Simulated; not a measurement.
**As (R-3m, 2 atoms in the cell) under uniaxial strain along c**

Wanted: the shifts of the zone-centre modes of As (R-3m, 2 atoms in the cell) with strain.

Calculated with an electronic-structure code; DFT LDA, scalar-relativistic, plane waves, PAW; PAW set soft_1.

The database entry behind the starting cell differs from later determinations by our own check (old inner coordinate), so it need not match the best structure at ambient conditions.

**1. The structure**

The structure is trigonal, space group R-3m (No. 166). The conventional cell has a = 3.762 Å, b = 3.762 Å, c = 10.542 Å, α = 90.00°, β = 90.00°, γ = 120.00°. As has 3 As at 2.51 Å nearest.

As a file:

```cif
data_structure
_symmetry_space_group_name_H-M 'R-3m:H'
_symmetry_Int_Tables_number 166
_cell_length_a 3.7616
_cell_length_b 3.7616
_cell_length_c 10.5422
_cell_angle_alpha 90.000
_cell_angle_beta 90.000
_cell_angle_gamma 120.000
_cell_volume 129.18
loop_
_atom_site_label
_atom_site_type_symbol
_atom_site_symmetry_multiplicity
_atom_site_Wyckoff_symbol
_atom_site_fract_x
_atom_site_fract_y
_atom_site_fract_z
_atom_site_occupancy
As1 As 6 c 0.00000 0.00000 0.77400 1
```

**2. Relaxation**

Harmonic phonons are second derivatives at a point where the forces vanish, and they are wanted at zero stress, so atoms and cell are relaxed first.

input.yaml

```yaml
crystal:
  lattice:
    - [1.8807968987, 1.0858785957, 3.5140619945]
    - [-1.8807968987, 1.0858785957, 3.5140619945]
    - [0.0, -2.1717571915, 3.5140619945]
  atoms:
    - { symbol: As, position: [0.774, 0.774, 0.774] }
    - { symbol: As, position: [0.226, 0.226, 0.226] }
kpoints:
  mp_grid: { grid: [15, 15, 15] }
hamiltonian:
  xc: lda
  pseudopotentials: { kind: paw, paw: { folder: soft_1 }, xc_functional: pbe }
scf:
  occupations: { method: gaussian, width: 0.1 }
output:
  forces: true
  stress: true
  eigenvalues: true
  write_density: true
  write_potential: true
  elf: true
  volumetric_format: npy
relax:
  adjacent_minimum: "off"
  f_tol: 0.005
  max_steps: 80
  cell: { stress_tol: 0.05 }
```

Launch:

```
$ dft run input.yaml --threads 4 --pin off --max-ram 10240MiB --backend cpu --events-out ev --progress --plain --runs-dir out
```

Numbers of over 12 decimals in the logs are rounded to 6 here.

Log:

```text
Engine: dft, aarch64-unknown-linux-gnu
Pseudopotentials: kind: paw
Pseudopotential: As, paw, valence charge 15, recommended cutoff 420 eV (normal), soft_1/As.paw
Functional definition: SPW92
  exchange = slater_x
  correlation = pw_c
Crystal: 2 atoms, lattice volume = 43.061 Å³
Basis set: ecut = 420 eV, 845 PW (Γ)
Bands: 19, of which v1, the nominal top of the filled ones, is band 15 counted from 1 (14 counted from 0)
Symmetry: 12 space group operations
Space group: R-3m (ITA 166), of the structure as read, at distance tolerance 3.5e-5 Å
k-points: 344 of 3375
Non-local potential: As, projectors of the file, l = 0: 2, l = 1: 2, l = 2: 3, l = 3: 1
PAW form: soft (Blöchl's): semilocal exchange-correlation on the pseudo side does not see the compensation charge
PAW frozen core: As, regenerated for the run's functional, and the local potential with it (the file was generated under x = pbe(κ = 0.804, μ = 0.219515), c = pbe(β = 0.066725))
PAW one-centre angular grid: As, 590 points (default); XC on 64 Gauss nodes
Initial density: superposition of atomic densities (chi_scale 0.1, normalization cell)
Initial wavefunctions: pseudopotential atomic-orbital guess
Functional: x = slater, c = lda
SCF iter   1: F=—  HF=-9547.369007 eV  |F-HF|=—  |Δ(HF+E_count)|=         —  Δρ=2.39e-2  dr2=1.73e-1  ethr=3.10e-3  ⟨swp⟩=5.2  Hψ=30681  notcnv=0
preconditioner: auto → Kerker (q_TF=auto, 2.569 Å⁻¹)  [metal: Δε(μ)=0.028 eV  Ē_g=10.281 eV  σ=0.100 eV  W_gap=0.16  n_scr=14 (ndim 8)  ℏωp=17.9 eV  f_vac=0.000  D(μ)=0.16/eV (n_scr^D=0)]
SCF iter   2: F=—  HF=-9547.343693 eV  |F-HF|=—  |Δ(HF+E_count)|=   2.53e-2  Δρ=1.50e-2  dr2=7.46e-2  ethr=5.75e-4  ⟨swp⟩=2.0  Hψ=10494  notcnv=0
SCF iter   3: F=—  HF=-9547.326339 eV  |F-HF|=—  |Δ(HF+E_count)|=   1.74e-2  Δρ=2.11e-3  dr2=2.44e-3  ethr=2.49e-4  ⟨swp⟩=3.0  Hψ=9641  notcnv=0
SCF iter   4: F=—  HF=-9547.325940 eV  |F-HF|=—  |Δ(HF+E_count)|=   3.99e-4  Δρ=8.76e-4  dr2=3.90e-4  ethr=8.12e-6  ⟨swp⟩=2.0  Hψ=11796  notcnv=0
SCF iter   5: F=—  HF=-9547.325686 eV  |F-HF|=—  |Δ(HF+E_count)|=   2.54e-4  Δρ=3.82e-4  dr2=6.02e-5  ethr=1.30e-6  ⟨swp⟩=2.0  Hψ=10145  notcnv=0
SCF iter   6: F=—  HF=-9547.325706 eV  |F-HF|=—  |Δ(HF+E_count)|=   1.96e-5  Δρ=8.77e-5  dr2=2.50e-6  ethr=2.01e-7  ⟨swp⟩=2.0  Hψ=11690  notcnv=0
SCF iter   7: F=—  HF=-9547.325704 eV  |F-HF|=—  |Δ(HF+E_count)|=   1.81e-6  Δρ=2.54e-5  dr2=1.31e-7  ethr=8.35e-9  ⟨swp⟩=2.0  Hψ=11700  notcnv=0
SCF iter   8: F=-9547.325704 eV  HF=-9547.325704 eV  |F-HF|=1.08e-9  |Δ(HF+E_count)|=   8.73e-8  Δρ=4.62e-6  dr2=1.03e-8  ethr=3.33e-10  ⟨swp⟩=8.6  Hψ=43757  notcnv=0
SCF 1 converged in 8 iterations: F = -9547.325704 eV  dr2 = 1.03e-8
  greatest PAW one-centre occupation: 0.999 electrons in one spin orbital (limit 2), on the As atom at site 1 (counted from 0), in its partial waves of l = 2
relax step   1: F+E_penalty+E_count = -9547.32570426 eV  Δ(F+E_penalty+E_count) = +0.000e0 eV  max|allowed force component| = 2.539e-1 eV/Å  Δτ_max = 0.0000 Å  P = -1.269 GPa  Ω = 43.061 Å³  (8 SCF iters, dr2 threshold 1.00e-7 eV, accepted)
Crystal: 2 atoms, lattice volume = 39.720 Å³
Basis set: ecut = 420 eV, 773 PW (Γ)
Initial density: handed on by an earlier stage of this run
Initial wavefunctions: those handed on with the density
iter 1 solved again at ethr=1.47e-5 eV; its pass at ethr=3.10e-3 eV (dr2=4.40e-3 eV) is discarded
SCF iter   1: F=—  HF=-9547.334219 eV  |F-HF|=—  |Δ(HF+E_count)|=         —  Δρ=4.97e-3  dr2=4.39e-3  ethr=1.47e-5  ⟨swp⟩=2.0  Hψ=41730  notcnv=0
preconditioner: auto → Kerker (q_TF=auto, 2.604 Å⁻¹)  [metal: Δε(μ)=0.019 eV  Ē_g=10.538 eV  σ=0.100 eV  W_gap=0.10  n_scr=14 (ndim 8)  ℏωp=18.6 eV  f_vac=0.000  D(μ)=0.25/eV (n_scr^D=0)]
SCF iter   2: F=—  HF=-9547.333574 eV  |F-HF|=—  |Δ(HF+E_count)|=   6.45e-4  Δρ=2.75e-3  dr2=1.54e-3  ethr=1.46e-5  ⟨swp⟩=1.0  Hψ=6538  notcnv=0
SCF iter   3: F=—  HF=-9547.333491 eV  |F-HF|=—  |Δ(HF+E_count)|=   8.27e-5  Δρ=5.85e-4  dr2=8.43e-5  ethr=5.14e-6  ⟨swp⟩=2.0  Hψ=11841  notcnv=0
SCF iter   4: F=—  HF=-9547.333494 eV  |F-HF|=—  |Δ(HF+E_count)|=   2.67e-6  Δρ=2.39e-4  dr2=1.57e-5  ethr=2.81e-7  ⟨swp⟩=3.0  Hψ=11779  notcnv=0
SCF iter   5: F=—  HF=-9547.333491 eV  |F-HF|=—  |Δ(HF+E_count)|=   3.11e-6  Δρ=1.00e-4  dr2=3.40e-6  ethr=5.23e-8  ⟨swp⟩=2.1  Hψ=11464  notcnv=0
SCF iter   6: F=—  HF=-9547.333491 eV  |F-HF|=—  |Δ(HF+E_count)|=   2.23e-7  Δρ=3.50e-5  dr2=7.16e-7  ethr=1.13e-8  ⟨swp⟩=2.0  Hψ=10881  notcnv=0
SCF iter   7: F=-9547.333491 eV  HF=-9547.333491 eV  |F-HF|=3.43e-9  |Δ(HF+E_count)|=   1.41e-7  Δρ=9.64e-6  dr2=3.78e-8  ethr=6.67e-10  ⟨swp⟩=9.0  Hψ=50895  notcnv=0
SCF 2 converged in 7 iterations: F = -9547.333491 eV  dr2 = 3.78e-8
relax step   2: F+E_penalty+E_count = -9547.33349056 eV  Δ(F+E_penalty+E_count) = -7.786e-3 eV  max|allowed force component| = 1.813e-1 eV/Å  Δτ_max = 0.0674 Å  P = +1.752 GPa  Ω = 39.720 Å³  energy of the carried Pulay correction = +7.639e-4 eV  (7 SCF iters, dr2 threshold 2.00e-7 eV, accepted)
Crystal: 2 atoms, lattice volume = 40.974 Å³
Basis set: ecut = 420 eV, 809 PW (Γ)
iter 1 solved again at ethr=1.87e-6 eV; its pass at ethr=3.10e-3 eV (dr2=5.61e-4 eV) is discarded
SCF iter   1: F=—  HF=-9547.349682 eV  |F-HF|=—  |Δ(HF+E_count)|=         —  Δρ=1.59e-3  dr2=6.12e-4  ethr=1.87e-6  ⟨swp⟩=2.0  Hψ=43407  notcnv=0
preconditioner: auto → Kerker (q_TF=auto, 2.590 Å⁻¹)  [metal: Δε(μ)=0.066 eV  Ē_g=10.399 eV  σ=0.100 eV  W_gap=0.34  n_scr=14 (ndim 8)  ℏωp=18.3 eV  f_vac=0.002  D(μ)=0.13/eV (n_scr^D=0)]
SCF iter   2: F=—  HF=-9547.349608 eV  |F-HF|=—  |Δ(HF+E_count)|=   7.41e-5  Δρ=9.36e-4  dr2=2.54e-4  ethr=1.87e-6  ⟨swp⟩=1.0  Hψ=6536  notcnv=0
SCF iter   3: F=—  HF=-9547.349591 eV  |F-HF|=—  |Δ(HF+E_count)|=   1.68e-5  Δρ=2.05e-4  dr2=1.38e-5  ethr=8.46e-7  ⟨swp⟩=2.9  Hψ=11469  notcnv=0
SCF iter   4: F=—  HF=-9547.349590 eV  |F-HF|=—  |Δ(HF+E_count)|=   8.07e-7  Δρ=8.93e-5  dr2=3.40e-6  ethr=4.61e-8  ⟨swp⟩=2.2  Hψ=11369  notcnv=0
SCF iter   5: F=—  HF=-9547.349590 eV  |F-HF|=—  |Δ(HF+E_count)|=   5.52e-7  Δρ=3.69e-5  dr2=3.55e-7  ethr=1.13e-8  ⟨swp⟩=2.0  Hψ=10657  notcnv=0
SCF iter   6: F=-9547.349590 eV  HF=-9547.349590 eV  |F-HF|=2.03e-9  |Δ(HF+E_count)|=   1.93e-8  Δρ=8.86e-6  dr2=3.41e-8  ethr=6.67e-10  ⟨swp⟩=10.0  Hψ=52066  notcnv=0
SCF 3 converged in 6 iterations: F = -9547.349590 eV  dr2 = 3.41e-8
relax step   3: F+E_penalty+E_count = -9547.34958960 eV  Δ(F+E_penalty+E_count) = -1.610e-2 eV  max|allowed force component| = 5.792e-2 eV/Å  Δτ_max = 0.0218 Å  P = -0.061 GPa  Ω = 40.974 Å³  energy of the carried Pulay correction = +4.701e-4 eV  (6 SCF iters, dr2 threshold 2.00e-7 eV, accepted)
[...]
relax step   4: F+E_penalty+E_count = -9547.35151354 eV  Δ(F+E_penalty+E_count) = -1.924e-3 eV  max|allowed force component| = 2.247e-2 eV/Å  Δτ_max = 0.0005 Å  P = -0.118 GPa  Ω = 40.874 Å³  energy of the carried Pulay correction = +4.931e-4 eV  (5 SCF iters, dr2 threshold 2.00e-7 eV, accepted)
[...]
relax step   5: F+E_penalty+E_count = -9547.35163870 eV  Δ(F+E_penalty+E_count) = -1.252e-4 eV  max|allowed force component| = 4.011e-3 eV/Å  Δτ_max = 0.0025 Å  P = +0.008 GPa  Ω = 40.757 Å³  energy of the carried Pulay correction = +5.202e-4 eV  (4 SCF iters, dr2 threshold 6.09e-8 eV, accepted)
Initial wavefunctions: pseudopotential atomic-orbital guess (no wavefunctions were taken with the density)
iter 1 solved again at ethr=3.07e-8 eV; its pass at ethr=3.10e-3 eV (dr2=9.22e-6 eV) is discarded
SCF iter   1: F=—  HF=-9547.351222 eV  |F-HF|=—  |Δ(HF+E_count)|=         —  Δρ=6.09e-5  dr2=3.53e-7  ethr=3.07e-8  ⟨swp⟩=2.7  Hψ=47205  notcnv=0
SCF iter   2: F=—  HF=-9547.351222 eV  |F-HF|=—  |Δ(HF+E_count)|=   1.21e-7  Δρ=3.61e-5  dr2=1.62e-7  ethr=1.18e-9  ⟨swp⟩=2.0  Hψ=10009  notcnv=0
SCF iter   3: F=—  HF=-9547.351222 eV  |F-HF|=—  |Δ(HF+E_count)|=   7.90e-9  Δρ=9.51e-6  dr2=1.73e-8  ethr=5.41e-10  ⟨swp⟩=1.0  Hψ=6536  notcnv=0
SCF iter   4: F=—  HF=-9547.351222 eV  |F-HF|=—  |Δ(HF+E_count)|=   1.00e-8  Δρ=2.17e-6  dr2=1.59e-9  ethr=5.77e-11  ⟨swp⟩=2.0  Hψ=10015  notcnv=0
SCF iter   5: F=—  HF=-9547.351222 eV  |F-HF|=—  |Δ(HF+E_count)|=  5.44e-10  Δρ=4.39e-7  dr2=1.38e-10  ethr=5.31e-12  ⟨swp⟩=2.0  Hψ=11698  notcnv=0
SCF iter   6: F=-9547.351222 eV  HF=-9547.351222 eV  |F-HF|=3.64e-12  |Δ(HF+E_count)|=    0.00e0  Δρ=1.41e-7  dr2=1.29e-11  ethr=1.00e-12  ⟨swp⟩=5.3  Hψ=28319  notcnv=0
SCF 6 converged in 6 iterations: F = -9547.351222 eV  dr2 = 1.29e-11
relax step   6: F+E_penalty+E_count = -9547.35122226 eV  Δ(F+E_penalty+E_count) = +4.164e-4 eV  max|allowed force component| = 4.177e-3 eV/Å  Δτ_max = 0.0000 Å  P = +0.003 GPa  Ω = 40.757 Å³  stress off target by 3.14e-3 GPa  SCF on the basis re-selected at this cell (its energy is not comparable with the rows above)  (6 SCF iters)
basis re-selected at this cell: Δ(F+E_penalty+E_count) = +4.164e-4 eV, ΔP = -0.006 GPa vs the last step (what re-selecting the basis moved, of the pressure what is left beyond the Pulay correction that the steps carried, after the strain that the cell walked since its last selection, with what the two solves' SCF thresholds leave and, on support functions, any second-order correction that the steps lacked; it is no measure of the basis error at this ecutwfc). The dense FFT grid was sized anew with the basis: this SCF ran on 27×27×27 points, the steps before it on 30×30×30, so part of this shift can come from that change (see relax.cell in the input reference). [rest of the remark cut]
SCF converged after 6 iterations
Free energy (F): -9547.351222 eV
Harris-Foulkes:  -9547.351222 eV  (|F-HF|=3.64e-12)
Internal energy: -9547.350641 eV  (E = F + TS)
E sigma→0 (E₀):  -9547.350931 eV
Entropy (-TS):   -0.000582 eV (-0.291 meV/atom)
Fermi energy:    10.720416 eV
--- Per-component energies (eV) ---
  E_band       = -471.562505
  E_kinetic    = 195.187272
  E_local      = -3747.545936  (includes V_loc(G=0)·N_el)
  E_nonlocal   = -778.518742
  E_hartree    = 2122.090258
  E_xc         = -140.674282
  E_vxc        = -148.207923  (∫ρ·V_xc dr)
  E_paw        = -3864.492102  (= ΣΔE_a)
  E_vpaw       = -236.657611  (= ΣTr[D̂ρ^β])
  E_aug_tail   = -0.000013  (compensation charges beyond the density's cutoff)
  E_ewald      = -3337.547554
  E_core_change = 4.150458  (= ΣΔE_core)
  E_smearing   = -0.000582  (= −TS)
  E_closure    = 0.000000  (closes the sum)
  Σ components = -9547.351222   (vs F -9547.351222, Δ=0.00e0)
--- Forces (eV/Å), atoms counted from 1 ---
  atom   1  As    -0.00000000     0.00000000    -0.00417705
  atom   2  As     0.00000000    -0.00000000     0.00417705
  max |Σ_I F_I| component: 2.31e-18 eV/Å
--- Stress (GPa, compression-positive) ---
        0.003136       0.000000      -0.000000
        0.000000       0.003136       0.000000
       -0.000000       0.000000       0.001463
  P = ⅓ Tr σ = 0.0026 GPa (0.026 kbar)
--- Band table (eV; the first three rows and the last of 344) ---
  k-point 0: bands = [... 11 lower, 5.1615, 8.3200, 8.6045, 8.6045, 12.8766, 13.8918, 13.8918, 17.2356]
  k-point 1: bands = [... 11 lower, 4.8866, 8.3438, 8.5751, 8.6680, 12.9269, 13.7434, 13.7866, 16.8810]
  k-point 2: bands = [... 11 lower, 4.1877, 8.3106, 8.4970, 8.8918, 12.8986, 13.3921, 13.4681, 16.4144]
  k-point 343: bands = [... 11 lower, 0.2183, 8.0710, 8.7779, 10.3530, 11.0782, 11.2950, 12.9540, 19.0001]
--- Relaxed structure (5 steps of the walk, 5 accepted, 1 SCFs on fresh bases) ---
  F+E_penalty+E_count = -9547.35122226 eV   max|allowed force component| = 4.177e-3 eV/Å   (the final SCF, on the basis selected at the relaxed cell)
  cell:  # Å, volume = 40.7570 Å³
    - [1.879923, 1.085374, 3.329135]
    - [-1.879923, 1.085374, 3.329135]
    - [0, -2.170749, 3.329135]
  atoms:
    - { symbol: As, position: [0.769485, 0.769485, 0.769485] }
    - { symbol: As, position: [0.230515, 0.230515, 0.230515] }
```

Wall time 28 s (4 threads of Arm Neoverse V1, shared host); peak memory 0.53 GiB.

Relaxation path:

| step | energy less that of the first step (eV) | largest force component (eV/Å) | pressure (GPa) | volume (Å³) |
| --- | --- | --- | --- | --- |
| 1 | 0.0000 | 0.2539 | -1.27 | 43.06 |
| 2 | -0.0078 | 0.1813 | 1.75 | 39.72 |
| 3 | -0.0239 | 0.0579 | -0.06 | 40.97 |
| 4 | -0.0258 | 0.0225 | -0.12 | 40.87 |
| 5 | -0.0259 | 0.0040 | 0.01 | 40.76 |
| 6* | -0.0255 | 0.0042 | 0.00 | 40.76 |

Relaxation steps marked * repeat the geometry before them on a plane-wave basis chosen anew for their cell, so energy and pressure can jump there.

The run keeps the 12 symmetry operations that it works with, so distortions that break them were not tested.

| conventional cell, symmetrised | before | after | change |
| --- | --- | --- | --- |
| a (Å) | 3.762 | 3.760 | -0.0 % |
| b (Å) | 3.762 | 3.760 | -0.0 % |
| c (Å) | 10.542 | 9.987 | -5.3 % |
| volume (Å³/atom) | 21.53 | 20.38 | -5.4 % |

The atoms that moved most (Å, as changes of fractional coordinates times the final cell):

| atom | dx | dy | dz | length |
| --- | --- | --- | --- | --- |
| As1 | 0.000 | 0.000 | -0.045 | 0.045 |
| As2 | 0.000 | 0.000 | 0.045 | 0.045 |

The relaxed structure:

```xyz
2
Lattice="1.8799 1.0854 3.3291 -1.8799 1.0854 3.3291 0.0000 -2.1707 3.3291" Properties=species:S:1:pos:R:3 pbc="T T T"
As    0.0000    0.0000    7.6852
As    0.0000    0.0000    2.3022
```

Numbers from this step:

```yaml
pressure: 0.002578 GPa
volume_per_atom: 20.38 Å³
gap_on_the_k_mesh: 0 eV
```

ELF in the ac plane of the conventional cell at fractional y = 0.000, with atoms of As within 0.2 Å of it. It is the smooth field of the valence electrons, not physical close to the nuclei.

Ten even steps from '_' (0.03) to '@' (0.72), each cell a mean:
```
______..::==++++==--::..____
::::::--==********++==::::::
++++++++****####******++++++
**########********########**
::--**%%##++==--==**%%%%++::
..::**%%##==::..--++%%%%==..
++##%%%%**--..__..==##@@%%**
@@@@@@**==::::::::::++##@@@@
##**==----==++++++--::--++**
......::==**######++--......
____..::++##%%%%%%**==..____
____..--**%%@@@@@@##==::____
____..--++%%@@@@%%##==::____
____..::++##%%%%##**==..____
----::::--++####**++--::::--
@@%%**==----====------++##%%
@@@@@@%%==::......--**%%@@@@
--==##%%**--..__::==##%%**--
..::**%%##++--::--**%%##==..
--++##%%##**++==++**%%%%**==
****######**********######**
========++**####****++======
......::--++****++==--......
______..::--======--..______
```
Columns run along a (3.8 Å), rows up along c (10.0 Å), edges of the conventional cell, whose origin can differ from the input's. Atoms in or near the plane, at fractional coordinates: As at (0.00, 0.77), As at (0.00, 0.23).

Electrostatic potential energy in the ac plane of the conventional cell at fractional y = 0.000, with atoms of As within 0.2 Å of it. With pseudopotentials it is smooth inside the atoms' cores, unlike the true potential.

Ten even steps from '0' (-7 eV) to '9' (15 eV), each cell a mean:
```
99988877788999
88887766678888
56777655677766
00257766776410
96016788874038
99305888873069
63027889885015
12478888887631
78888877888888
99887766678889
99887655678899
99887665678899
99887665678899
99887655678899
88888777778888
66788888888876
10157888887310
96116888874038
99205788873059
52026777775004
12467766677631
77887655677887
99888776778899
99998877888999
```
Columns run along a (3.8 Å; values clipped at the 3rd and 97th percentile), rows up along c (10.0 Å), edges of the conventional cell, whose origin can differ from the input's. Atoms in or near the plane, at fractional coordinates: As at (0.00, 0.77), As at (0.00, 0.23).

Valence density in the ac plane of the conventional cell at fractional y = 0.000, with atoms of As within 0.2 Å of it. It is the smooth field of the valence electrons, not physical close to the nuclei.

Ten steps, logarithmic in the rise over the least value, from '0' (0 e/Å³) to '9' (36 e/Å³), each cell a mean:
```
00000000000000
00000011100000
11000111110001
22111111111122
86311000011257
98421000001269
65210000001235
21110000000112
00000000000000
00000011100000
00000111110000
00000111110000
00000111110000
00000111100000
00000001000000
11000000000001
32110000000123
86311000001257
98421000001269
65211000011235
11111111111111
00000111100000
00000001000000
00000000000000
```
Columns run along a (3.8 Å), rows up along c (10.0 Å), edges of the conventional cell, whose origin can differ from the input's. Atoms in or near the plane, at fractional coordinates: As at (0.00, 0.77), As at (0.00, 0.23).

In this step the volume went from 21.53 to 20.38 Å³/atom.

(Part 1 of 3 ends here.)

[Logs are printed without paths, hosts, clocks, repeated set-up lines and the standing remarks that a program may print on its own settings, such as how far it seeks lower states.]

[Hosts, paths, dates, database ids (printed as entryN), source tags and the programs' standing remarks are cut or masked in the printed files.]
